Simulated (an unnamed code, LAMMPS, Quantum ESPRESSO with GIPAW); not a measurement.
# What 17O NMR sees in a model silicate glass

The model is a silicate glass of 41 atoms, Si11Ca4O26, relaxed by DFT.

```
Si Ca O
1.0
     8.20994    0.15354    0.00023
     0.15354    8.47970   -0.21439
     0.00023   -0.21439    7.98246
Si Ca O
11 4 26
Cartesian
  1.7699 4.7839 6.5572
  7.9053 2.9900 7.1971
  5.5528 4.9875 -0.0626
  1.1848 5.8726 3.6538
  5.0071 1.0786 2.8283
  7.0869 7.0826 1.8673
  3.7066 5.2650 2.1418
  0.5855 0.8039 1.3530
  5.2089 7.1471 6.1150
  3.0297 8.2668 4.4216
  3.0137 7.4778 0.2005
  3.6358 1.8193 7.5785
  1.9694 2.6336 4.3088
  7.5273 0.6565 4.6687
  6.1751 4.0097 4.5731
  5.3715 5.5056 6.4519
  0.9898 5.1103 5.0890
  3.4765 0.6990 3.4095
  4.3691 7.7791 7.4102
  2.8687 3.6660 6.2101
  2.0831 0.4075 0.7177
  8.0248 2.6842 5.6141
  4.8215 1.7263 1.4023
  5.7310 1.9379 4.0071
  6.0954 8.1105 2.6442
  2.1646 4.8653 2.7541
  0.0239 1.8180 0.2000
  2.3751 0.8497 5.7259
  0.6030 1.4548 2.8155
  4.1138 7.1582 4.8940
  8.1770 7.9775 1.0605
  6.3740 6.0092 0.8861
  6.5734 7.8708 5.8491
  4.7849 4.9322 3.2292
  6.3123 3.3983 7.4830
  3.4295 6.8066 1.6241
  2.2104 6.2160 7.2229
  4.1408 4.5402 0.6747
  7.8883 6.1484 3.0041
  0.6136 4.1584 7.5631
  1.7017 7.3978 3.8785
```

Atoms are numbered through the whole cell, in this order.

| atom | surroundings | further | mean bond (Å) | bridge angle (°) |
| --- | --- | --- | --- | --- |
| O16 | bridging Si-O-Si | near 1 Ca | 1.667 | 128 |
| O17 | bridging Si-O-Si | near 1 Ca | 1.666 | 143 |
| O18 | bridging Si-O-Si | near 1 Ca | 1.661 | 136 |
| O19 | bridging Si-O-Si | near 1 Ca | 1.655 | 131 |
| O20 | non-bridging Si-O | near 2 Ca | 1.606 | - |
| O21 | bridging Si-O-Si | near 1 Ca | 1.656 | 134 |
| O22 | non-bridging Si-O | near 3 Ca | 1.617 | - |
| O23 | non-bridging Si-O | near 1 Ca | 1.577 | - |
| O24 | non-bridging Si-O | near 2 Ca | 1.628 | - |
| O25 | bridging Si-O-Si | near 1 Ca | 1.675 | 149 |
| O26 | bridging Si-O-Si | near 1 Ca | 1.688 | 126 |
| O27 | bridging Si-O-Si | - | 1.624 | 167 |
| O28 | non-bridging Si-O | near 2 Ca | 1.602 | - |
| O29 | non-bridging Si-O | near 2 Ca | 1.601 | - |
| O30 | bridging Si-O-Si | - | 1.631 | 132 |
| O31 | bridging Si-O-Si | - | 1.639 | 141 |
| O32 | bridging Si-O-Si | - | 1.619 | 176 |
| O33 | non-bridging Si-O | near 1 Ca | 1.567 | - |
| O34 | non-bridging Si-O | near 1 Ca | 1.567 | - |
| O35 | bridging Si-O-Si | near 1 Ca | 1.650 | 134 |
| O36 | bridging Si-O-Si | - | 1.639 | 135 |
| O37 | bridging Si-O-Si | - | 1.636 | 159 |
| O38 | bridging Si-O-Si | near 1 Ca | 1.674 | 119 |
| O39 | bridging Si-O-Si | - | 1.660 | 138 |
| O40 | bridging Si-O-Si | - | 1.653 | 124 |
| O41 | bridging Si-O-Si | near 1 Ca | 1.652 | 141 |

Estimate the calculated NMR parameters of the sites listed (PBE; shieldings by GIPAW, field gradients by a separate PAW run).

σ_iso holds no macroscopic shape term. C_Q is for 17O.

| atom | σ_iso (ppm) | C_Q (MHz) | η_Q |
| --- | --- | --- | --- |
| O16 | 171.1 | -4.98 | 0.74 |
| O17 | 182.3 | -5.84 | 0.27 |
| O18 | 165.4 | -5.34 | 0.59 |
| O19 | 175.3 | -5.27 | 0.54 |
| O20 | 116.0 | -3.51 | 0.06 |
| O21 | 180.7 | -5.59 | 0.68 |
| O22 | 116.8 | -3.29 | 0.15 |
| O23 | 113.3 | -3.31 | 0.29 |
| O24 | 88.0 | -3.05 | 0.18 |
| O25 | 185.8 | -6.23 | 0.26 |
| O26 | 175.6 | -5.72 | 0.62 |
| O27 | 201.0 | -6.70 | 0.13 |
| O28 | 102.0 | -2.55 | 0.82 |
| O29 | 139.4 | -3.70 | 0.38 |
| O30 | 178.8 | -5.43 | 0.42 |
| O31 | 191.7 | -6.05 | 0.11 |
| O32 | 205.0 | -7.05 | 0.10 |
| O33 | 139.6 | -3.01 | 0.37 |
| O34 | 107.6 | -3.42 | 0.54 |
| O35 | 189.7 | -5.27 | 0.60 |
| O36 | 166.6 | -5.95 | 0.17 |
| O37 | 203.7 | -6.87 | 0.10 |
| O38 | 164.9 | -5.85 | 0.72 |
| O39 | 199.9 | -5.96 | 0.34 |
| O40 | 180.6 | -5.25 | 0.33 |
| O41 | 191.0 | -5.74 | 0.41 |

Non-bridging oxygens have smaller couplings than bridging ones (mean P_Q 3.3 against 6.0 MHz), as their bonds to the modifiers are more ionic. Over the 18 sites of class bridging Si-O-Si, σ_iso rises with the mean bridging angle, by 0.69 ppm for each degree (correlation +0.78). A cell this small, quenched at 20 K/ps, samples local units but gives no reliable shares of them. In tests on four oxide crystals this set-up gave field gradients 4 to 9 % above those of a second PAW code at oxygen, and 6 % below at Al in corundum. Semilocal functionals place the empty d states of Ca too low, which deshields neighbouring O and F too much. The response used a single k-point, (¼, ¼, ¼). In tests on three oxide cells of about 25 atoms that left errors of 1 to 3.5 ppm on Si and Al, under 1 ppm on B, Li and H and 5 to 12 ppm on O (r.m.s., against a shifted 2×2×2 mesh); other nuclei were not tested. Spans missed by up to 10 ppm on Si and Al and by tens of ppm on O, so none are given for anions. The reference line of 17O has a scatter of 5.0 ppm.

Wall times in the study that this comes from, which may hold more runs than are used here (PBE, Ca4Si11O26, 41 atoms), on shared hosts:

| program | run | k-mesh | cutoff | hardware | wall time |
| --- | --- | --- | --- | --- | --- |
| unnamed code | SCF and fields at the nuclei | 2×2×2 | 420 eV | 4 threads of Arm Neoverse V1 | 29 s |

Each time is that of one step. Some steps read the files of earlier runs, which need not all be listed here.

[Logs are printed without paths, hosts, clocks, repeated set-up lines and the standing remarks that a program may print on its own settings, such as how far it seeks lower states.]

[Hosts, paths, dates, database ids (printed as entryN), source tags and the programs' standing remarks are cut or masked in the printed files.]

[Where a shifted k mesh is named, it is that of the shielding runs; field gradients and relaxations by the unnamed code can have run on the unshifted mesh.]

[This study's Quantum ESPRESSO runs used a patched development version (8.0dev).]
